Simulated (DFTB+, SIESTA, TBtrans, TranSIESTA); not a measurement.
# Transport through 1,2-ethanediamine between two Cu chains (relaxed at zero bias, lead layers held), part 3 of 6

Aim: how much does the transmission of 1,2-ethanediamine between two Cu chains (relaxed at zero bias, lead layers held) hang on the level of theory, and what does each level cost? The current runs along the third cell vector; the first and last atoms are layers of the leads.

SIESTA 5.4.2, TranSIESTA 5.4.2, TBtrans 5.4.2, DFTB+ 25.1 and DFTB+ 25.1, with a numpy script; PBE, numerical atomic orbitals (DZP), PseudoDojo norm-conserving files converted to PSML; other levels are named step by step (the session's first sound run).

So far. Step 3 (Bulk run of the lead): SIESTA lists orbital radii in bohr. The longest on the lead's atoms, 6.29 bohr, is 3.33 Å, so two such orbitals overlap up to 6.66 Å; the nearest atoms of layers two apart are 11.50 Å apart. The projectors of the pseudopotentials let the Hamiltonian reach a little farther than the overlap. Step 4 (Self-consistent junction, 0 V, case PBE, DZP): The open region is not held to a fixed charge; it ends 0.063 electron under neutrality, which can shift levels.

In doubt: a PseudoDojo file used here is known to give poor structures and forces, which bears on pressures, cells, forces and phonons.

### Step 5. T(E) at 0 V, case PBE, DZP

This step: PBE, numerical atomic orbitals (DZP), PseudoDojo norm-conserving files converted to PSML; open system by non-equilibrium Green functions (TBtrans 5.4.2).

T(E) comes from the Green function of the saved Hamiltonian with both leads attached, energy by energy.

Input file TBT.fdf:

```
TS.Voltage 0 eV
%block TBT.k
  1 0 0 0.0
  0 1 0 0.0
  0 0 1 0.0
%endblock TBT.k
%block TBT.Contour.line
  from -2.0125 eV to 2.0125 eV
  delta 0.025 eV
  method mid-rule
%endblock TBT.Contour.line
TBT.T.Bulk true
TBT.DOS.Gf true
TBT.T.Eig 3
TBT.Elecs.Eta 0.0001 eV
TBT.DOS.A true
TBT.Current.Orb true
%include DEV.fdf
```

On the command line:

```
$ OMP_NUM_THREADS=1 mpirun -n 2 tbtrans TBT.fdf > dzp.tbt0.out
```

Output:

```text
[set-up: chosen lines alone; mixer, timer, moment and ruler lines and repeats of a warning are left out throughout]
                           *  WELCOME TO TBtrans  *
reinit: Reading from file TBT.fdf
reinit: System Label: DEV
tbt: Number of transport k-points = 1
tbt: Electronic temperature (reference)             =  300.0000 K
tbt: No applied bias
tbt:           >> Electrodes <<
tbt: >> Left
tbt:   Chemical shift                               =    0.000000 eV
tbt:   Electronic temperature                       =  300.000000 K
tbt:   Electrode self-energy imaginary Eta          =  0.1000E-03 eV
tbt: >> Right
tbt:   Chemical shift                               =    0.000000 eV
tbt:   Electronic temperature                       =  300.000000 K
tbt:   Electrode self-energy imaginary Eta          =  0.1000E-03 eV
ts:              >> TBtrans contour <<
 Left principal cell is perfect!
 Right principal cell is perfect!
Region (16): [A]-device
  [ 5 -- 20 ]
  [ 1 -- 4 ]
  [ 5 -- 6 ]
  [ 21 -- 24 ]
  [ 19 -- 20 ]
Region (4): [TRI] device region
tbt: [memory] sum of electrode and sparse: 1.565 MB
tbt: Estimated file size of DEV.TBT.nc: 11.826 MB
[...]
Currents (ensure entire Fermi function window):
Left -> Right, V [V] / I [A]:  0.00000     V /  0.00000     A
Left -> Right, V [V] / P [W]:  0.00000     V /  0.00000     W
```

The job ended after 5.5 s (2 MPI ranks of Intel Xeon 6975P-C (Granite Rapids), shared host; peak memory 0.22 GiB).

This step gave:

```
transmission at the Fermi level : 0.02288
open channels of the lead       : 0.9996
conductance                     : 0.02673 G₀
thermopower                     : 33.22 μV/K
```

One spin. The transmission by energy, zero at the Fermi level:

energy (eV), transmission and a bar:
```
   -2.000      0.003 
   -1.800      0.000 
   -1.700      0.793 ##############################
   -1.600      0.031 #
   -1.400      0.013 
   -1.200      0.029 #
   -1.000      0.017 #
   -0.800      0.020 #
   -0.600      0.019 #
   -0.400      0.019 #
   -0.200      0.021 #
    0.000      0.023 #
    0.200      0.015 #
    0.400      0.014 #
    0.600      0.014 #
    0.800      0.014 #
    1.000      0.016 #
    1.200      0.018 #
    1.400      0.022 #
    1.600      0.028 #
    1.800      0.038 #
    2.000      0.057 ##
```

Mulliken DOS an atom, one spin over height of the atomic layer and energy from the Fermi level.

log10 of the mean of each cell in states/eV. Values, 12 rows by 8 columns:
```
-1.0 -1.1 -1.7 -2.1 -2.1 -1.7 -1.1 -1.0
-1.0 -1.1 -1.9 -2.4 -2.4 -1.9 -1.1 -1.0
-1.0 -1.1 -2.1 -2.5 -2.5 -2.1 -1.1 -1.0
-1.0 -1.1 -2.2 -2.7 -2.7 -2.2 -1.1 -1.0
-1.0 -1.0 -2.2 -2.8 -2.8 -2.2 -1.0 -1.0
-0.8 -1.0 -2.2 -2.8 -2.8 -2.2 -1.0 -0.8
 0.5 -0.2 -2.1 -2.6 -2.6 -2.1 -0.2  0.5
 0.4 -0.2 -2.1 -2.6 -2.6 -2.1 -0.2  0.4
 0.1  0.3 -2.0 -2.6 -2.6 -2.0  0.3  0.1
-0.1  0.6 -1.8 -2.4 -2.4 -1.8  0.6 -0.1
-0.3  0.4 -1.8 -2.4 -2.4 -1.8  0.4 -0.3
-0.3  0.0 -2.1 -2.7 -2.7 -2.1  0.0 -0.3
```
Columns: height of the atomic layer (Å) from 10.3 to 22.5 (not evenly spaced); rows upwards: energy from the Fermi level (eV) from -2 to 2.

One spin. Open channels of the lead against energy, zero at the Fermi level:

```csv
energy (eV),open channels of the lead
-2.000,1.000
-1.900,1.000
-1.800,1.000
-1.700,1.000
-1.600,1.000
-1.500,2.99
-1.400,3.00
-1.300,3.00
-1.200,3.00
-1.100,3.99
-1.000,4.00
-0.900,4.00
-0.800,4.00
-0.700,4.00
-0.600,4.00
-0.500,5.98
-0.400,5.98
-0.300,5.98
-0.200,4.00
-0.100,3.99
0.000,1.000
0.100,1.000
0.200,1.000
0.300,1.000
0.400,1.000
0.500,1.000
0.600,1.000
0.700,1.000
0.800,1.000
0.900,1.000
1.000,1.000
1.100,1.000
1.200,1.000
1.300,1.000
1.400,1.000
1.500,1.000
1.600,1.000
1.700,1.000
1.800,1.000
1.900,1.000
2.000,1.000
```

Table of eigenchannel transmission by energy, zero at the Fermi level:

```
energy (eV)  channel 1  channel 2  channel 3
     -2.000    0.00320    3.7e-14    7.4e-15
     -1.900    0.00168    1.2e-12    1.2e-14
     -1.800     1.1e-5     1.7e-8    4.3e-13
     -1.700      0.793     2.9e-9     2.8e-9
     -1.600     0.0308     3.2e-9    3.9e-10
     -1.500     0.0436     4.7e-4     3.9e-5
     -1.400     0.0130     3.2e-5     5.1e-6
     -1.300     0.0143     3.7e-4     2.7e-5
     -1.200     0.0285     2.6e-5     9.4e-7
     -1.100     0.0303     2.0e-4     1.1e-4
     -1.000     0.0162     5.1e-4     5.8e-5
     -0.900     0.0209     1.8e-4     7.5e-5
     -0.800     0.0200     1.5e-4     9.2e-5
     -0.700     0.0191     1.4e-4     9.7e-5
     -0.600     0.0186     1.3e-4     1.0e-4
     -0.500     0.0184     1.2e-4     1.1e-4
     -0.400     0.0186     1.2e-4     1.2e-4
     -0.300     0.0194     1.4e-4     1.2e-4
     -0.200     0.0208     2.1e-4     1.3e-4
     -0.100     0.0213     3.6e-4     1.2e-4
      0.000     0.0229    9.6e-11    1.3e-11
      0.100     0.0175    1.3e-12    6.3e-13
      0.200     0.0153    1.7e-13    1.0e-13
      0.300     0.0143    4.1e-14    2.7e-14
      0.400     0.0137    1.4e-14    9.0e-15
      0.500     0.0135    6.0e-15    3.6e-15
      0.600     0.0136    3.0e-15    1.7e-15
      0.700     0.0139    1.7e-15    1.4e-15
      0.800     0.0143    1.3e-15    1.1e-15
      0.900     0.0150    1.3e-15    7.4e-16
      1.000     0.0158    1.2e-15    5.6e-16
      1.100     0.0169    1.1e-15    4.8e-16
      1.200     0.0182    1.1e-15    4.4e-16
      1.300     0.0199    1.0e-15    4.5e-16
      1.400     0.0219    9.5e-16    5.1e-16
      1.500     0.0245    9.0e-16    6.6e-16
      1.600     0.0279    9.4e-16    8.7e-16
      1.700     0.0322    1.5e-15    8.3e-16
      1.800     0.0380    2.6e-15    8.2e-16
      1.900     0.0459    4.9e-15    8.1e-16
      2.000     0.0573    1.0e-14    7.8e-16
```

The conductance is 0.0267 G0. That is a thermal mean; T at the Fermi level itself gives 0.0229 G0. The thermopower is positive, since T(E) falls through the Fermi level. By hand: With G0 = 2e²/h = 77.48 µS, G = 0.0267 × 77.48 µS = 2.07 µS, a resistance of 483 kΩ.

### Step 6. The open system under bias, bias 0.3 V

This step: PBE, numerical atomic orbitals (DZP), PseudoDojo norm-conserving files converted to PSML; open system by non-equilibrium Green functions (TranSIESTA 5.4.2).

The lower lead's level is set to +0.15 eV and the upper one's to -0.15 eV. The run starts from the density of the voltage before, since a large jump in bias often fails to converge.

Input file DEV.fdf:

```
SystemLabel DEV
NumberOfAtoms 24
NumberOfSpecies 4
%block ChemicalSpeciesLabel
  1 29 Cu
  2 7 N
  3 1 H
  4 6 C
%endblock ChemicalSpeciesLabel
LatticeConstant 1.0 Ang
%block LatticeVectors
  9.000000 0.000000 0.000000
  0.000000 9.000000 0.000000
  0.000000 0.000000 32.762800
%endblock LatticeVectors
AtomicCoordinatesFormat Ang
%block AtomicCoordinatesAndAtomicSpecies
  4.500000 4.500000 1.150000 1
  4.500000 4.500000 3.450000 1
  4.500000 4.500000 5.750000 1
  4.500000 4.500000 8.050000 1
  4.518493 4.500025 10.310644 1
  4.520392 4.499853 12.546013 1
  3.975502 4.500065 14.507529 2
  3.350840 5.329473 14.532646 3
  3.350437 3.670576 14.533038 3
  5.534444 5.397316 15.621516 3
  5.534457 3.602761 15.621619 3
  4.871974 4.499951 15.701070 4
  4.128008 4.500122 17.061670 4
  3.465503 3.602723 17.141166 3
  3.465595 5.397273 17.141267 3
  5.649547 3.670719 18.229729 3
  5.649184 5.329600 18.230178 3
  5.024573 4.499814 18.255215 2
  4.479562 4.499803 20.216562 1
  4.481523 4.500037 22.451980 1
  4.500000 4.500000 24.712800 1
  4.500000 4.500000 27.012800 1
  4.500000 4.500000 29.312800 1
  4.500000 4.500000 31.612800 1
%endblock AtomicCoordinatesAndAtomicSpecies
XC.Functional GGA
XC.Authors PBE
PAO.BasisSize DZP
PAO.EnergyShift 0.01 Ry
PAO.SplitNorm 0.15
Mesh.Cutoff 300 Ry
ElectronicTemperature 300 K
Spin non-polarized
MaxSCFIterations 120
SCF.MustConverge true
SCF.DM.Tolerance 0.002
SCF.H.Tolerance 0.03 eV
TS.SCF.DM.Tolerance 0.0001
TS.SCF.H.Tolerance 3.675e-04 Ry
SCF.Mixer.Method Pulay
SCF.Mixer.Weight 0.1
SCF.Mixer.History 4
WriteMullikenPop 1
%block kgrid.MonkhorstPack
  1 0 0 0.0
  0 1 0 0.0
  0 0 5 0.0
%endblock kgrid.MonkhorstPack
%block TS.Elecs
  Left
  Right
%endblock TS.Elecs
%block TS.Elec.Left
  HS ELEC.TSHS
  DM-init bulk
  chemical-potential Left
  semi-inf-direction -A3
  electrode-position 1
  bulk true
  Eta 0.0001 eV
  Out-of-core true
  tbt.Out-of-core false
%endblock TS.Elec.Left
%block TS.Elec.Right
  HS ELEC.TSHS
  DM-init bulk
  chemical-potential Right
  semi-inf-direction +A3
  electrode-position end -1
  bulk true
  Eta 0.0001 eV
  Out-of-core true
  tbt.Out-of-core false
%endblock TS.Elec.Right
%block TS.ChemPots
  Left
  Right
%endblock TS.ChemPots
%block TS.ChemPot.Left
  mu V/2
  contour.eq
    begin
      C-Left
      T-Left
    end
%endblock TS.ChemPot.Left
%block TS.Contour.C-Left
  part circle
  from -130.0 eV + V/2 to -10 kT + V/2
  points 40
  method g-legendre
%endblock TS.Contour.C-Left
%block TS.Contour.T-Left
  part tail
  from prev to inf
  points 10
  method g-fermi
%endblock TS.Contour.T-Left
%block TS.ChemPot.Right
  mu -V/2
  contour.eq
    begin
      C-Right
      T-Right
    end
%endblock TS.ChemPot.Right
%block TS.Contour.C-Right
  part circle
  from -130.0 eV - V/2 to -10 kT - V/2
  points 40
  method g-legendre
%endblock TS.Contour.C-Right
%block TS.Contour.T-Right
  part tail
  from prev to inf
  points 10
  method g-fermi
%endblock TS.Contour.T-Right
TS.Elecs.Neglect.Principal true
TS.Contours.Eq.Pole 2.5 eV
%block TS.Contours.nEq
  neq
%endblock TS.Contours.nEq
%block TS.Contour.nEq.neq
  part line
  from -|V|/2 - 5 kT to |V|/2 + 5 kT
  delta 0.02 eV
  method mid-rule
%endblock TS.Contour.nEq.neq
SaveElectrostaticPotential true
DM.UseSaveDM true
SolutionMethod transiesta
TS.Voltage 0.3 eV
TS.SCF.dQ.Converge false
TS.Contours.nEq.Eta 0.005 eV
```

On the command line:

```
$ OMP_NUM_THREADS=1 mpirun -n 2 siesta DEV.fdf > dzp.scf0.3.out
```

Output:

```text
[set-up: chosen lines alone; mixer, timer, moment and ruler lines and repeats of a warning are left out throughout]
                           *  WELCOME TO SIESTA  *
reinit: Reading from file DEV.fdf
reinit: System Label: DEV
Semicore shell(s) with  8 electrons included in the valence for Cu
# WARNING: This information might be incomplete!
siesta: System type = chain
initatomlists: Number of atoms, orbitals, and projectors:     24   320   288
redata: Spin configuration                          = none
redata: Mesh Cutoff                                 =   300.0000 Ry
redata: Max. number of SCF Iter                     =      120
Total number of electrons:   254.000000
siesta: k-grid: Number of k-points = 3
ts: Voltage                                         =    0.3000 Volts
ts: Electronic temperature                          =  300.000000 K
ts: Solution method                                 =    BTD
ts:           >> Electrodes <<
ts: >> Left
ts:   Semi-infinite direction for electrode         = negative wrt. E3
ts:   Chemical shift                                =    0.150000 eV
ts:   Electronic temperature                        =  300.000000 K
ts:   Bulk H, S in electrode region                 =    T
ts: >> Right
ts:   Semi-infinite direction for electrode         = positive wrt. E3
ts:   Chemical shift                                =   -0.150000 eV
ts:   Electronic temperature                        =  300.000000 K
ts:   Bulk H, S in electrode region                 =    T
ts:            >> Residual contour <<
ts:    Number of poles                              =   16
ts:    Number of poles                              =   16
ts:          >> Equilibrium contour <<
ts:         >> non-Equilibrium contour <<
 Left principal cell is perfect!
 Right principal cell is perfect!
Attempting to read DM, EDM from TSDE file... Succeeded...
                     *  WELCOME TO TRANSIESTA  *
InitMesh: MESH = 96 x 96 x 360 = 3317760
InitMesh: Mesh cutoff (required, used) =   300.000   314.456 Ry
[...]
transiesta: Charge distribution, target =    254.00000
Total charge                  [Q]  :    253.93729
Device                        [D]  :    101.51442
Left                          [E1] :    75.54896
Left                 / device [C1] :     0.43693
Right                         [E2] :    75.54896
Right                / device [C2] :     0.43699
Other                         [O]  :      0.45104
Excess charge                [dQ]  : -6.27074E-02
ts-q:         D        E1        C1        E2        C2         dQ
ts-q:   101.352    75.549     0.443    75.549     0.440 -0.216E+00
[...]
iscf     Eharris(eV)        E_KS(eV)     FreeEng(eV)     dDmax    Ef(eV) dHmax(eV)
ts-scf:    1   -74633.304176   -74635.398842   -74635.398842  0.073782 -4.007315  6.125959
ts-q:   101.534    75.549     0.439    75.549     0.452 -0.266E-01
ts-scf:    2   -74634.084663   -74636.170010   -74636.170010  0.118509 -4.007315  5.850120
ts-q:   101.759    75.549     0.438    75.549     0.436  0.182E+00
ts-scf:    3   -74637.983138   -74637.571912   -74637.571912  0.072867 -4.007315  3.256639
ts-q:   101.679    75.549     0.437    75.549     0.434  0.988E-01
ts-scf:    4   -74636.778501   -74637.199188   -74637.199188  0.013015 -4.007315  2.578193
ts-q:   101.569    75.549     0.437    75.549     0.434 -0.118E-01
ts-scf:    5   -74636.213561   -74636.756526   -74636.756526  0.019009 -4.007315  1.255278
ts-q:   101.525    75.549     0.437    75.549     0.437 -0.527E-01
ts-scf:    6   -74636.474882   -74636.646679   -74636.646679  0.019641 -4.007315  0.478248
ts-q:   101.501    75.549     0.437    75.549     0.437 -0.764E-01
ts-scf:    7   -74636.414721   -74636.540613   -74636.540613  0.007712 -4.007315  0.200798
ts-q:   101.538    75.549     0.437    75.549     0.436 -0.401E-01
ts-scf:    8   -74636.878712   -74636.700115   -74636.700115  0.008718 -4.007315  0.440330
ts-q:   101.513    75.549     0.437    75.549     0.437 -0.645E-01
ts-scf:    9   -74636.503876   -74636.612326   -74636.612326  0.006357 -4.007315  0.048721
ts-q:   101.515    75.549     0.437    75.549     0.437 -0.625E-01
ts-scf:   10   -74636.632562   -74636.621716   -74636.621716  0.000650 -4.007315  0.009278
ts-q:   101.515    75.549     0.437    75.549     0.437 -0.625E-01
ts-scf:   11   -74636.625054   -74636.623412   -74636.623412  0.000201 -4.007315  0.004486
ts-q:   101.515    75.549     0.437    75.549     0.437 -0.625E-01
ts-scf:   12   -74636.632029   -74636.627725   -74636.627725  0.002723 -4.007315  0.003290
ts-q:   101.515    75.549     0.437    75.549     0.437 -0.625E-01
ts-scf:   13   -74636.627390   -74636.627550   -74636.627550  0.002162 -4.007315  0.002001
ts-q:   101.514    75.549     0.437    75.549     0.437 -0.626E-01
ts-scf:   14   -74636.627720   -74636.627668   -74636.627668  0.000859 -4.007315  0.001765
ts-q:   101.514    75.549     0.437    75.549     0.437 -0.625E-01
ts-scf:   15   -74636.627462   -74636.627546   -74636.627546  0.000433 -4.007315  0.001352
ts-q:   101.514    75.549     0.437    75.549     0.437 -0.626E-01
ts-scf:   16   -74636.627321   -74636.627443   -74636.627443  0.001492 -4.007315  0.001054
ts-q:   101.514    75.549     0.437    75.549     0.437 -0.626E-01
ts-scf:   17   -74636.627457   -74636.627449   -74636.627449  0.000433 -4.007315  0.001134
ts-q:   101.514    75.549     0.437    75.549     0.437 -0.626E-01
ts-scf:   18   -74636.627238   -74636.627347   -74636.627347  0.000164 -4.007315  0.000571
ts-q:   101.514    75.549     0.437    75.549     0.437 -0.626E-01
ts-scf:   19   -74636.626941   -74636.627143   -74636.627143  0.000244 -4.007315  0.000454
ts-q:   101.514    75.549     0.437    75.549     0.437 -0.626E-01
ts-scf:   20   -74636.626662   -74636.626910   -74636.626910  0.000284 -4.007315  0.000374
ts-q:   101.514    75.549     0.437    75.549     0.437 -0.626E-01
ts-scf:   21   -74636.626922   -74636.626914   -74636.626914  0.000017 -4.007315  0.000234
SCF Convergence by DM+H criterion
max |DM_out - DM_in|         :     0.0000174487
max |H_out - H_in|      (eV) :     0.0002342991
     Q(TS) - Q(dev)          :    -0.0625826914
SCF cycle converged after 21 iterations
[...]
siesta: E_KS(eV) =           -62884.3667
[...]
Max    1.829979    constrained
[...]
Max    1.829979    constrained
[...]
transiesta: Charge distribution, target =    254.00000
Total charge                  [Q]  :    253.93742
Device                        [D]  :    101.51445
Left                          [E1] :    75.54896
Left                 / device [C1] :     0.43688
Right                         [E2] :    75.54896
Right                / device [C2] :     0.43712
Other                         [O]  :      0.45104
Excess charge                [dQ]  : -6.25827E-02
[...]
siesta: Final energy (eV):
siesta:  Band Struct. =   -8988.914835
siesta:       Kinetic =   29325.458429
siesta:       Hartree =   54321.753350
siesta:         Edftu =       0.000000
siesta:       Eso     =       0.000000
siesta:    Ext. field =       0.000000
siesta:         Exch. =   -7581.301255
siesta:         Corr. =    -398.432121
siesta:     Bulk bias =       0.000000
siesta:   Exch.-corr. =   -7979.733376
siesta:  Ion-electron = -138668.823802
siesta:       Ion-ion =     116.978739
siesta:       Ekinion =       0.000000
siesta: D3 dispersion =       0.000000
siesta:         Total =  -62884.366660
ts:         E-dN  =       0.703726
ts:     Band Stru =   -3271.201138
ts:       Kinetic =   10255.045678
ts:      Ion-elec = -131350.671304
ts:         Total =  -74636.626914
siesta:         Fermi =      -4.007315
siesta: Atomic forces (eV/Ang):
siesta:      1   -0.000010    0.000000   -0.117085
siesta:      2   -0.000082    0.000000   -0.000189
siesta:      3   -0.002948    0.000014    0.451119
siesta:      4    0.042016   -0.000104    1.058898
siesta:      5   -0.047696    0.000104   -1.829979
siesta:      6    0.015447   -0.000193   -0.014344
siesta:      7   -0.012588   -0.011509   -0.002913
siesta:      8   -0.023218   -0.004429   -0.033951
siesta:      9   -0.016934    0.013994   -0.034407
siesta:     10    0.009061   -0.016444   -0.002116
siesta:     11    0.010566    0.012763   -0.002693
siesta:     12    0.010299    0.006453   -0.021850
siesta:     13   -0.028730   -0.009337    0.003808
siesta:     14   -0.006219    0.020816    0.001038
siesta:     15   -0.009415   -0.014595    0.001838
siesta:     16    0.026551    0.012049    0.015592
siesta:     17    0.019363   -0.022891    0.017726
siesta:     18    0.018153    0.012257    0.083779
siesta:     19   -0.014462   -0.000279   -0.029586
siesta:     20    0.050617    0.000149    1.817218
siesta:     21   -0.043125   -0.000122   -0.965303
siesta:     22    0.003143    0.000016   -0.412420
siesta:     23    0.000084   -0.000000    0.002738
siesta:     24    0.000011    0.000000   -0.095914
siesta: ----------------------------------------
siesta:    Tot   -0.000117   -0.001287   -0.108998
[...]
WARNING: BASIS_ENTHALPY and BASIS_HARRIS_ENTHALPY files are deprecated. They will be removed in future releases.
[...]
Mulliken Atomic Populations:
Atom #   charge [q] valence [e]  Species
     1    -0.000000   19.000000  Cu
     2     0.000000   19.000000  Cu
     3    -0.004579   19.004579  Cu
     4     0.011657   18.988343  Cu
     5    -0.116101   19.116101  Cu
     6    -0.047004   19.047004  Cu
     7     0.302814    4.697186  N
     8    -0.091799    1.091799  H
     9    -0.091700    1.091700  H
    10    -0.158603    1.158603  H
    11    -0.158611    1.158611  H
    12     0.373265    3.626735  C
    13     0.373608    3.626392  C
    14    -0.158513    1.158513  H
    15    -0.158530    1.158530  H
    16    -0.090308    1.090308  H
    17    -0.090233    1.090233  H
    18     0.301833    4.698167  N
    19    -0.032747   19.032747  Cu
    20    -0.108829   19.108829  Cu
    21     0.011351   18.988649  Cu
    22    -0.004390   19.004390  Cu
    23    -0.000000   19.000000  Cu
    24     0.000000   19.000000  Cu
--------------------
 Total     0.062583
[...]
dhscf: Vacuum level (max, mean) =    0.246227   -0.491032 eV
[...]
Job completed
Job completed
```

The job ended after 57 s (2 MPI ranks; peak memory 0.87 GiB).

This step gave:

| Property | Result |
| --- | --- |
| excess charge of the open region | -0.0626 e |

Electrostatic, mean over the points within 1.5 Å of the atoms' projections. Table of potential energy less that at 0 V, bias 0.3 V by z:

| z (Å) | potential energy less that at 0 V, bias 0.3 V (eV) |
| --- | --- |
| 0 | 0.150 |
| 1 | 0.148 |
| 2 | 0.146 |
| 3 | 0.144 |
| 4 | 0.142 |
| 5 | 0.141 |
| 6 | 0.140 |
| 7 | 0.139 |
| 8 | 0.141 |
| 9 | 0.139 |
| 10 | 0.135 |
| 11 | 0.135 |
| 12 | 0.126 |
| 13 | 0.105 |
| 14 | 0.0728 |
| 15 | 0.0419 |
| 16 | 0.0128 |
| 17 | -0.0193 |
| 18 | -0.0478 |
| 19 | -0.0797 |
| 20 | -0.111 |
| 21 | -0.130 |
| 22 | -0.136 |
| 23 | -0.136 |
| 24 | -0.140 |
| 25 | -0.141 |
| 26 | -0.140 |
| 27 | -0.140 |
| 28 | -0.142 |
| 29 | -0.143 |
| 30 | -0.145 |
| 31 | -0.147 |
| 32 | -0.149 |

The open region is not held to a fixed charge; it ends 0.063 electron under neutrality, which can shift levels.

[end of part 3 of 6]

[Logs are printed without paths, hosts, clocks, repeated set-up lines and the standing remarks that a program may print on its own settings, such as how far it seeks lower states.]

[Hosts, paths, dates, database ids (printed as entryN), source tags and the programs' standing remarks are cut or masked in the printed files.]

[The hand estimate by Mott's formula is printed only where it lies within 25 % of the full integral.]
